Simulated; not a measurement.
# Ti2CO2 MXene bilayer (AB) in a perpendicular field, part 2 of 3

What dipole does a perpendicular field induce in the Ti2CO2 MXene bilayer (AB), and does the gap follow? A positive field points along +c.

Plane-wave DFT, PBE-D4, built-in PAW.

So far. Step 2 (Relaxing the slab): The lattice constant a goes from 3.100 to 3.014 Å.

## 3. Single point, field 0

A sawtooth potential applies the field, turning back in the middle of the vacuum. With the dipole correction the typed value is the field outside the slab. The induced dipole is small, so the SCF threshold is tight.

The cell differs from the one that the last finished run ended in (c 55.386 → 29.877 Å).

The input, input.yaml:

```yaml
crystal:
  lattice:
    - [3.0142208235, 0.0, 0.0]
    - [-1.5071104118, 2.6103918058, 0.0]
    - [0.0, 0.0, 29.8767347251]
  atoms:
    - { symbol: O, position: [0.3333333333, 0.6666666667, 0.3012377384] }
    - { symbol: Ti, position: [0.6666666667, 0.3333333333, 0.3315942075] }
    - { symbol: C, position: [0.0, 0.0, 0.3751750484] }
    - { symbol: Ti, position: [0.3333333333, 0.6666666667, 0.4187455045] }
    - { symbol: O, position: [0.6666666667, 0.3333333333, 0.449042755] }
    - { symbol: O, position: [0.6666666667, 0.3333333333, 0.550957245] }
    - { symbol: Ti, position: [0.0, 0.0, 0.5812544955] }
    - { symbol: C, position: [0.3333333333, 0.6666666667, 0.6248249516] }
    - { symbol: Ti, position: [0.6666666667, 0.3333333333, 0.6684057925] }
    - { symbol: O, position: [0.0, 0.0, 0.6987622616] }
kpoints:
  mp_grid: { grid: [18, 18, 1] }
  band_path:
    path: [[0, 0, 0], [0.5, 0, 0], [0.33333333, 0.33333333, 0], [0, 0, 0]]
    npoints: 16
hamiltonian:
  xc: pbe
  dispersion: d4
scf:
  occupations: { method: fermi_dirac, width: 0.05 }
  convergence: { dr2_threshold: 1.0e-10 }
efield:
  axis: 3
  dipole_correction: true
  ramp_position: 0.97
  ramp_width: 0.06
  amplitude: 0
output:
  dos: { projected: true, e_range: [-6, 5] }
  bader: true
  write_potential: true
  write_density: true
  volumetric_format: npy
  elf: true
```

Command:

```
dft run input.yaml --threads 8 --pin off --max-ram 12288MiB --backend cpu --events-out ev --progress --plain --runs-dir out
```

Numbers of over 12 decimals in the logs are rounded to 6 here.

What it wrote:

```text
[...]
Crystal: 10 atoms, lattice volume = 235.079 Å³
Basis set: ecut = 420 eV, 4467 PW (Γ)
Bands: 50, of which v1, the nominal top of the filled ones, is band 40 counted from 1 (39 counted from 0)
Symmetry: 6 space group operations
k-points: 37 of 324 (time reversal used)
[...]
SCF iter   1: F=—  HF=-12782.716206 eV  |F-HF|=—  |Δ(HF+E_count)|=         —  Δρ=4.32e-3  dr2=6.75e-2  ethr=1.77e-3  p=0.000 e·Å  D=4.33e-15 V/Å  ΔV_dip=-0.00 eV  dr2_dipole=1.05e-7  V_vac-E_F(+/−)=5.19/5.19 eV  ⟨swp⟩=6.3  Hψ=8015  notcnv=0
efield: sawtooth ramp at fractional position 0.9700 (set: `efield.ramp_position`, or a place that a band, a saddle search or an elastic batch's reference lends), width 0.0600; the density the first Hamiltonian is built on has a dipole p = 0.000 e·Å; the dipole correction subtracts the counter field D = 4.33e-15 V/Å, which shifts the + side's vacuum level by -0.00 eV against the − side's; the planar-averaged density in the ramp window peaks in size at 3.5e-6 e/Å³
[...]
SCF iter   2: F=—  HF=-12782.737475 eV  |F-HF|=—  |Δ(HF+E_count)|=   2.13e-2  Δρ=7.21e-3  dr2=2.17e-1  ethr=8.43e-5  p=-0.000 e·Å  D=-5.30e-5 V/Å  ΔV_dip=0.00 eV  dr2_dipole=3.73e-7  V_vac-E_F(+/−)=5.96/5.96 eV  ⟨swp⟩=3.9  Hψ=4535  notcnv=0  defer=114
[...]
SCF iter  13: F=-12782.702771 eV  HF=-12782.702771 eV  |F-HF|=1.24e-10  |Δ(HF+E_count)|=  4.37e-11  Δρ=4.61e-8  dr2=5.79e-11  ethr=1.00e-12  p=-0.000 e·Å  D=-9.39e-7 V/Å  ΔV_dip=0.00 eV  dr2_dipole=2.45e-11  V_vac-E_F(+/−)=5.68/5.68 eV  ⟨swp⟩=8.8  Hψ=5012  notcnv=0
SCF 1 converged in 13 iterations: F = -12782.702771 eV  dr2 = 5.79e-11
[...]
NSCF: frozen V_eff on 49 k-points
efield: sawtooth ramp at fractional position 0.9700 (kept from the solve that this one continues, or follows in the run), width 0.0600; the density the first Hamiltonian is built on has a dipole p = -0.000 e·Å; the dipole correction subtracts the counter field D = -9.39e-7 V/Å, which shifts the + side's vacuum level by +0.00 eV against the − side's; the planar-averaged density in the ramp window peaks in size at 1.2e-6 e/Å³
[...]
SCF converged after 13 iterations
Free energy (F): -12782.702771 eV
[...]
Internal energy: -12782.701717 eV  (E = F + TS)
E sigma→0 (E₀):  -12782.702244 eV
Entropy (-TS):   -0.001054 eV (-0.105 meV/atom)
Fermi energy:    2.318394 eV
Dipole field:    D = 0.000005 V/Å  (p = 0.000007 e·Å, saw-weighted, corrected)
Work function:   Φ+ = 5.6773 eV   Φ− = 5.6775 eV
Levels:          The Fermi level and band energies are counted from a zero that moves with the ramp; work functions are not
[...]
--- Band table (eV; the first three rows and the last of 37) ---
  k-point 0: bands = [... 36 lower, 2.1963, 2.1963, 2.2064, 2.2064, 2.8566, 2.8566, 2.8572, 2.8572, ... 6 higher]
  k-point 1: bands = [... 36 lower, 1.7882, 1.7972, 1.9301, 1.9383, 3.0264, 3.0285, 3.1236, 3.1276, ... 6 higher]
  k-point 2: bands = [... 36 lower, 1.1647, 1.3366, 1.5206, 1.5274, 3.0037, 3.0205, 3.4564, 3.4611, ... 6 higher]
  k-point 36: bands = [... 36 lower, -0.7779, -0.6543, -0.6543, -0.5114, 3.3738, 3.3738, 3.7979, 3.7979, ... 6 higher]
--- Bader charges: 10 sites ---
  site symbol  charge [e]  shift [e]
     0      O     -1.1264     0.0018
     1     Ti      1.9816     0.0014
     2      C     -1.7100     0.0008
     3     Ti      1.9804     0.0014
     4      O     -1.1256     0.0018
     5      O     -1.1256     0.0018
     6     Ti      1.9803     0.0014
     7      C     -1.7100     0.0008
     8     Ti      1.9816     0.0014
     9      O     -1.1263     0.0018
  estimated error of the sums over rays = 7.0e-4 e
```

Elapsed: 44 s, on 8 threads of Arm Neoverse N1, shared host; peak memory 1.2 GiB; 5.7 min of CPU time.

Reading the cycles: dr2 is the Hartree energy of the density residual (eV), the measure of convergence; HF is the Harris–Foulkes estimate of the energy, which meets the free energy F at convergence.

Numbers from this step:

| Quantity | Value |
| --- | --- |
| energy at zero smearing | -12782.7022 eV |
| dipole along the normal | 6.76e-6 e·Å |
| gap along the path | 0.3031 eV |
| smallest direct gap along the path | 0.6502 eV |
| ionisation energy, upper face | 5.789 eV |
| electron affinity, upper face | 5.486 eV |
| gap, the smaller of path and mesh | 0.3031 eV |

Running mean over a fixed 2.5 Å (it still follows the layers) of the planar mean; the ramp of the sawtooth is left out. Table of electron's electrostatic potential energy less the Fermi level by z:

```tsv
z (Å)	electron's electrostatic potential energy less the Fermi level (eV)
4	5.68
5	5.68
6	5.67
7	5.47
8	1.40
9	-5.68
10	-9.89
11	-9.03
12	-9.86
13	-7.89
14	-1.69
15	2.96
16	-2.56
17	-8.41
18	-9.63
19	-9.10
20	-9.59
21	-4.87
22	2.23
23	5.54
24	5.67
25	5.68
26	5.68
```

The density of states has structure finer than the step of the table below, so its rows give means over 0.2 eV, whole bins alone (the curve runs from -6 to 1.17 eV). Peaks (eV: height): -5.78: 14.9, -5.61: 19.2, -5.50: 15.1, -4.65: 23.6, -4.54: 17.1, -4.43: 18.8, -4.24: 22.2.

Density of states against energy, zero at the Fermi level of the run, which the smearing sets inside the gap; means over each step:

```tsv
energy (eV)	density of states (states/eV a cell)
-5.8	9.90
-5.6	13.0
-5.4	7.53
-5.2	7.52
-5.0	10.1
-4.8	16.0
-4.6	18.7
-4.4	11.0
-4.2	14.5
-4.0	2.65
-3.8	0.194
-3.6	2.35
-3.4	3.93
-3.2	5.36
-3.0	4.98
-2.8	3.96
-2.6	3.96
-2.4	4.17
-2.2	5.75
-2.0	7.21
-1.8	5.91
-1.6	3.46
-1.4	2.57
-1.2	2.84
-1.0	1.68
-0.8	0.755
-0.6	0.483
-0.4	0.361
-0.2	0.126
0.0	0
0.2	0.899
0.4	3.85
0.6	8.58
0.8	5.09
1.0	2.54
```

Projected DOS per atom over height of the atomic layer and energy from the Fermi level. Layers: O Ti C Ti O O Ti C Ti O from below.

Ten even steps from '_' (0.00 states/eV) to '@' (2.73 states/eV), each cell a mean:
```
__..__..____..__..__
__++__++____++__++__
__::__::____::__::__
____________________
____________________
____________________
____..________..____
____::________::____
__..::..____..::..__
....++........++....
....==........==....
__..--........--..__
....::........::....
....::........::....
____..________..____
____________________
%%......####......%%
@@--..--@@@@--..--@@
##------%%%%------##
==::..::====::..::==
**::__::****::__::**
==::..::====::..::==
```
Columns: height of the atomic layer (Å) from 9 to 20.9 (not evenly spaced); rows upwards: energy from the Fermi level (eV) from -5.96 to 1.15.

The electronic bands at the labelled points (eV, zero at the Fermi level of the run, which the smearing sets inside the gap):

```tsv
point	band 37	band 38	band 39	band 40	band 41	band 42	band 43	band 44
Γ	-0.12	-0.12	-0.11	-0.11	0.54	0.54	0.54	0.54
halfway	-1.55	-1.54	-1.54	-1.49	0.46	0.50	1.36	1.37
M	-2.02	-1.97	-1.65	-1.65	0.19	0.23	1.48	1.49
halfway	-2.63	-2.56	-2.32	-2.26	0.77	0.77	1.49	1.50
K	-3.10	-2.97	-2.97	-2.83	1.06	1.06	1.48	1.48
halfway	-2.27	-2.25	-1.71	-1.66	0.67	0.67	1.53	1.56
Γ	-0.12	-0.12	-0.11	-0.11	0.54	0.54	0.54	0.54
```

Valence density in the ca plane at fractional y = 0.667, with atoms of O and Ti and C within 0.2 Å of it. It is the smooth field of the valence electrons, not physical close to the nuclei.

Ten steps, logarithmic in the rise over the least value, from '0' (0.0 e/Å³) to '9' (8.7 e/Å³), each cell a mean:
```
00000000000000000001123444443323343200013444
00000000000000000000123444443323343200013444
00000000000000000002333333333333332100012333
00000000000000000014665322223677531100001122
00000000000000000026897422224899831000000111
00000000000000000026897522224899831000000111
00000000000000000024676422223688631000001122
00000000000000000012344333333344332100012233
```
Columns run along c (16.0 Å, from fractional 0.05 to 0.58 of the cell), rows up along a (3.0 Å). Atoms in or near the plane, at fractional coordinates: O at (0.30, 0.33), Ti at (0.42, 0.33).

ELF in the ca plane at fractional y = 0.667, with atoms of O and Ti and C within 0.2 Å of it. It is the smooth field of the valence electrons, not physical close to the nuclei.

Ten even steps from '0' (0.00) to '9' (0.82), each cell a mean:
```
00000000000000001111223787412687410157632112
00000000000000000101223798423687410157632111
00000000000000025652113675211355300035531126
00000000000000268998412432466311100001211379
00000000000001479869721112634610000000002698
00000000000001479858721112624610000000002697
00000000000001369999512332576411000001111379
00000000000000136763113674222244200024421137
```
Columns run along c (16.0 Å, from fractional 0.09 to 0.62 of the cell), rows up along a (3.0 Å). Atoms in or near the plane, at fractional coordinates: O at (0.30, 0.33), Ti at (0.42, 0.33).

Electrostatic potential energy in the ca plane at fractional y = 0.667, with atoms of O and Ti and C within 0.2 Å of it. With pseudopotentials it is smooth inside the atoms' cores, unlike the true potential.

Ten even steps from '0' (-36 eV) to '9' (8 eV), each cell a mean:
```
56788888889999999876557888655689999999999999
46788888889999999876457888645689999999999999
67888765688999999987677888766789999999999999
88887411268999999988887536888899999999999999
88986200037999999998885001788899999999999999
88986100037999999998885001788999999999999999
88887410258999999988887325888899999999999999
77888755678999999987677888777789999999999999
```
Columns run along c (16.0 Å, from fractional 0.34 to 0.87 of the cell; values clipped at the 3rd and 97th percentile), rows up along a (3.0 Å). Atoms in or near the plane, at fractional coordinates: Ti at (0.42, 0.33), C at (0.62, 0.33).

The gap is 0.30 eV, with the valence edge 5.79 eV and the conduction edge 5.49 eV under the upper vacuum level.

## 4. Atoms held, field 0.03 V/Å

input.yaml: that of step 3 with these lines changed.

```diff
@@ -32,6 +32,4 @@
   ramp_width: 0.06
-  amplitude: 0
+  amplitude: 0.03
 output:
-  dos: { projected: true, e_range: [-6, 5] }
-  bader: true
   write_potential: true
@@ -39,2 +37 @@
   volumetric_format: npy
-  elf: true
```

What it wrote:

```text
[...]
Crystal: 10 atoms, lattice volume = 235.079 Å³
Basis set: ecut = 420 eV, 4467 PW (Γ)
Bands: 50, of which v1, the nominal top of the filled ones, is band 40 counted from 1 (39 counted from 0)
Symmetry: 6 space group operations
k-points: 37 of 324 (time reversal used)
[...]
k-point 0: bands = [... 36 lower, 2.1850, 2.1850, 2.2176, 2.2176, 2.8413, 2.8413, 2.8724, 2.8724, ... 6 higher]
  k-point 1: bands = [... 36 lower, 1.7765, 1.8088, 1.9181, 1.9502, 3.0118, 3.0431, 3.1099, 3.1413, ... 6 higher]
  k-point 2: bands = [... 36 lower, 1.1633, 1.3380, 1.5081, 1.5398, 2.9943, 3.0298, 3.4430, 3.4745, ... 6 higher]
  k-point 36: bands = [... 36 lower, -0.7786, -0.6722, -0.6365, -0.5107, 3.3582, 3.3894, 3.7839, 3.7879, ... 6 higher]
[key lines of the parts left out:]
SCF converged after 20 iterations
Free energy (F): -12782.703004 eV
Fermi energy:    2.318076 eV
Dipole field:    D = 0.011926 V/Å  (p = 0.015494 e·Å, saw-weighted, corrected)
```

Run time: 28 s. Hardware: 8 threads; peak memory 1.1 GiB.

The dipole is 0.0155 e·Å, and the gap 0.286 eV.

## 5. Atoms held, field -0.03 V/Å

input.yaml: that of step 4 with these lines changed.

```diff
@@ -32,3 +32,3 @@
   ramp_width: 0.06
-  amplitude: 0.03
+  amplitude: -0.03
 output:
```

What it wrote:

```text
[...]
Crystal: 10 atoms, lattice volume = 235.079 Å³
Basis set: ecut = 420 eV, 4467 PW (Γ)
Bands: 50, of which v1, the nominal top of the filled ones, is band 40 counted from 1 (39 counted from 0)
Symmetry: 6 space group operations
k-points: 37 of 324 (time reversal used)
[...]
k-point 0: bands = [... 36 lower, 2.1850, 2.1850, 2.2176, 2.2176, 2.8413, 2.8413, 2.8724, 2.8724, ... 6 higher]
  k-point 1: bands = [... 36 lower, 1.7765, 1.8088, 1.9181, 1.9502, 3.0118, 3.0431, 3.1099, 3.1413, ... 6 higher]
  k-point 2: bands = [... 36 lower, 1.1633, 1.3380, 1.5081, 1.5398, 2.9943, 3.0298, 3.4430, 3.4745, ... 6 higher]
  k-point 36: bands = [... 36 lower, -0.7786, -0.6722, -0.6365, -0.5107, 3.3582, 3.3894, 3.7839, 3.7879, ... 6 higher]
[key lines of the parts left out:]
SCF converged after 20 iterations
Free energy (F): -12782.703004 eV
Fermi energy:    2.318076 eV
Dipole field:    D = -0.011927 V/Å  (p = -0.015494 e·Å, saw-weighted, corrected)
```

It took 28 s on 8 threads; peak memory 1.1 GiB; 3.7 min of CPU time.

The dipole is -0.0155 e·Å, and the gap 0.286 eV.

## 6. Single point, field 0.15 V/Å

input.yaml: that of step 5 with these lines changed.

```diff
@@ -32,3 +32,3 @@
   ramp_width: 0.06
-  amplitude: -0.03
+  amplitude: 0.15
 output:
```

What it wrote:

```text
[...]
Crystal: 10 atoms, lattice volume = 235.079 Å³
Basis set: ecut = 420 eV, 4467 PW (Γ)
Bands: 50, of which v1, the nominal top of the filled ones, is band 40 counted from 1 (39 counted from 0)
Symmetry: 6 space group operations
k-points: 37 of 324 (time reversal used)
[...]
k-point 0: bands = [... 36 lower, 2.1298, 2.1298, 2.2707, 2.2707, 2.7858, 2.7858, 2.9269, 2.9269, ... 6 higher]
  k-point 1: bands = [... 36 lower, 1.7212, 1.8622, 1.8628, 2.0035, 2.9562, 3.0543, 3.0975, 3.1955, ... 6 higher]
  k-point 2: bands = [... 36 lower, 1.1445, 1.3621, 1.4528, 1.5933, 2.9399, 3.0830, 3.3873, 3.5289, ... 6 higher]
  k-point 36: bands = [... 36 lower, -0.7924, -0.7369, -0.5729, -0.4980, 3.3026, 3.4439, 3.7254, 3.7342, ... 6 higher]
[key lines of the parts left out:]
SCF converged after 19 iterations
Free energy (F): -12782.708609 eV
Fermi energy:    2.311612 eV
Dipole field:    D = 0.060143 V/Å  (p = 0.078133 e·Å, saw-weighted, corrected)
```

The job ended after 27 s (8 threads; peak memory 1.1 GiB; 3.5 min of CPU time).

The dipole is 0.0781 e·Å, and the gap 0.183 eV.

## 7. Atoms held, field 0.25 V/Å

input.yaml: that of step 6 with these lines changed.

```diff
@@ -32,3 +32,3 @@
   ramp_width: 0.06
-  amplitude: 0.15
+  amplitude: 0.25
 output:
```

What it wrote:

```text
[...]
Crystal: 10 atoms, lattice volume = 235.079 Å³
Basis set: ecut = 420 eV, 4467 PW (Γ)
Bands: 50, of which v1, the nominal top of the filled ones, is band 40 counted from 1 (39 counted from 0)
Symmetry: 6 space group operations
k-points: 37 of 324 (time reversal used)
[...]
k-point 0: bands = [... 36 lower, 2.0922, 2.0922, 2.3049, 2.3049, 2.7488, 2.7488, 2.9621, 2.9621, ... 6 higher]
  k-point 1: bands = [... 36 lower, 1.6838, 1.8254, 1.8966, 2.0379, 2.9189, 3.0171, 3.1327, 3.2306, ... 6 higher]
  k-point 2: bands = [... 36 lower, 1.1626, 1.3880, 1.4155, 1.6276, 2.9025, 3.1185, 3.3499, 3.5642, ... 6 higher]
  k-point 36: bands = [... 36 lower, -0.8093, -0.7815, -0.5303, -0.4830, 3.2654, 3.4793, 3.6828, 3.7016, ... 6 higher]
[key lines of the parts left out:]
SCF converged after 20 iterations
Free energy (F): -12782.719072 eV
Fermi energy:    2.301137 eV
Dipole field:    D = 0.101002 V/Å  (p = 0.131215 e·Å, saw-weighted, corrected)
```

The job ended after 29 s (8 threads; peak memory 1.1 GiB).

The dipole is 0.131 e·Å, and the gap 0.111 eV.

## 8. Atoms held, field -0.25 V/Å

input.yaml: that of step 7 with these lines changed.

```diff
@@ -32,4 +32,6 @@
   ramp_width: 0.06
-  amplitude: 0.25
+  amplitude: -0.25
 output:
+  dos: { projected: true, e_range: [-6, 5] }
+  bader: true
   write_potential: true
@@ -37 +39,2 @@
   volumetric_format: npy
+  elf: true
```

What it wrote:

```text
[...]
Crystal: 10 atoms, lattice volume = 235.079 Å³
Basis set: ecut = 420 eV, 4467 PW (Γ)
Bands: 50, of which v1, the nominal top of the filled ones, is band 40 counted from 1 (39 counted from 0)
Symmetry: 6 space group operations
k-points: 37 of 324 (time reversal used)
[...]
--- Bader charges: 10 sites ---
  site symbol  charge [e]  shift [e]
     0      O     -1.1183     0.0018
     1     Ti      1.9829     0.0014
     2      C     -1.7090     0.0008
     3     Ti      1.9796     0.0014
     4      O     -1.1282     0.0018
     5      O     -1.1230     0.0018
     6     Ti      1.9807     0.0014
     7      C     -1.7102     0.0008
     8     Ti      1.9798     0.0014
     9      O     -1.1343     0.0018
  estimated error of the sums over rays = 6.9e-4 e
[key lines of the parts left out:]
SCF converged after 20 iterations
Free energy (F): -12782.719072 eV
Fermi energy:    2.301137 eV
Dipole field:    D = -0.101004 V/Å  (p = -0.131217 e·Å, saw-weighted, corrected)
```

The job ended after 50 s (8 threads; peak memory 1.2 GiB; 6.5 min of CPU time).

The dipole is -0.131 e·Å, and the gap 0.111 eV.

## 9. Response, atoms held

This step: plane-wave DFT, PBE-D4, built-in PAW; response to a field along the normal, atoms held.

The dipoles give the slope, and the difference of two potentials shows where the field is screened.

Numbers from this step:

| Quantity | Value |
| --- | --- |
| equivalent conductor thickness p/(ε₀AE) | 11.88 Å |
| distance between the outer atoms | 11.88 Å |

Dipole of the cell against applied field:

```tsv
applied field (V/Å)	dipole of the cell (e·Å)
-0.250	-0.131
-0.030	-0.0155
0.000	6.8e-6
0.030	0.0155
0.150	0.0781
0.250	0.131
```

Local field over the applied field, running mean. From the potentials at -0.03 and 0.03 V/Å; running mean over 2.5 Å. Table of local field over applied field by z:

```tsv
z (Å)	local field over applied field
5	0.999
6	0.992
7	0.921
8	0.653
9	0.310
10	0.0910
11	0.0360
12	0.0308
13	0.0963
14	0.236
15	0.307
16	0.219
17	0.0823
18	0.0287
19	0.0377
20	0.106
21	0.349
22	0.694
23	0.939
24	0.994
25	1.000
```

Electrons, planar mean, per unit field. Table of induced electron density by z:

```tsv
z (Å)	induced electron density (e/Å³ per V/Å)
4.5	5.6e-7
5.0	2.1e-6
5.5	7.7e-6
6.0	2.9e-5
6.5	1.1e-4
7.0	3.6e-4
7.5	0.00110
8.0	0.00279
8.5	0.00363
9.0	0.00157
9.5	6.7e-4
10.0	-1.2e-4
10.5	5.1e-4
11.0	2.2e-4
11.5	2.7e-5
12.0	-4.1e-4
12.5	7.3e-5
13.0	-5.9e-4
13.5	-6.3e-4
14.0	-0.00180
14.5	-1.0e-3
15.0	1.3e-4
15.5	0.00129
16.0	0.00166
16.5	6.4e-4
17.0	3.4e-4
17.5	1.2e-6
18.0	3.9e-4
18.5	-2.0e-4
19.0	-2.3e-4
19.5	-4.4e-4
20.0	1.6e-4
20.5	-0.00121
21.0	-0.00169
21.5	-0.00384
22.0	-0.00230
22.5	-8.5e-4
23.0	-2.6e-4
23.5	-7.7e-5
24.0	-2.1e-5
24.5	-5.5e-6
25.0	-1.5e-6
25.5	-4.1e-7
```

The smaller of the gaps on the path and on the k-mesh, counted as 0 under 0.03 eV. Table of gap by applied field:

```tsv
applied field (V/Å)	gap (eV)
-0.250	0.112
-0.030	0.286
0.000	0.303
0.030	0.286
0.150	0.183
0.250	0.112
```

By hand: between -0.03 and 0.03 V/Å the dipole changes by 0.03099 e·Å, a slope of 0.5165 e·Å²/V. A perfect conductor of thickness t has p = ε₀AEt, so t = 180.95 × 0.5165 / 7.868 = 11.88 Å (e/ε₀ = 180.95 V·Å, A in Å²).

The induced dipole is that of a conductor 11.88 Å thick.

(Part 2 of 3 ends here.)

[Logs are printed without paths, hosts, clocks, repeated set-up lines and the standing remarks that a program may print on its own settings, such as how far it seeks lower states.]

[Hosts, paths, dates, database ids (printed as entryN), source tags and the programs' standing remarks are cut or masked in the printed files.]

[Maps of the electrostatic potential energy from the program leave out the sawtooth potential of an applied field or a dipole correction, so their vacuum need not be flat; planar profiles and work functions include it.]

[The density of states shown here was stored with 400 of the rows of the run's finer table, so its peaks can read low, often by over a quarter, or be missed, and its means over a window can be off by a tenth or more.]
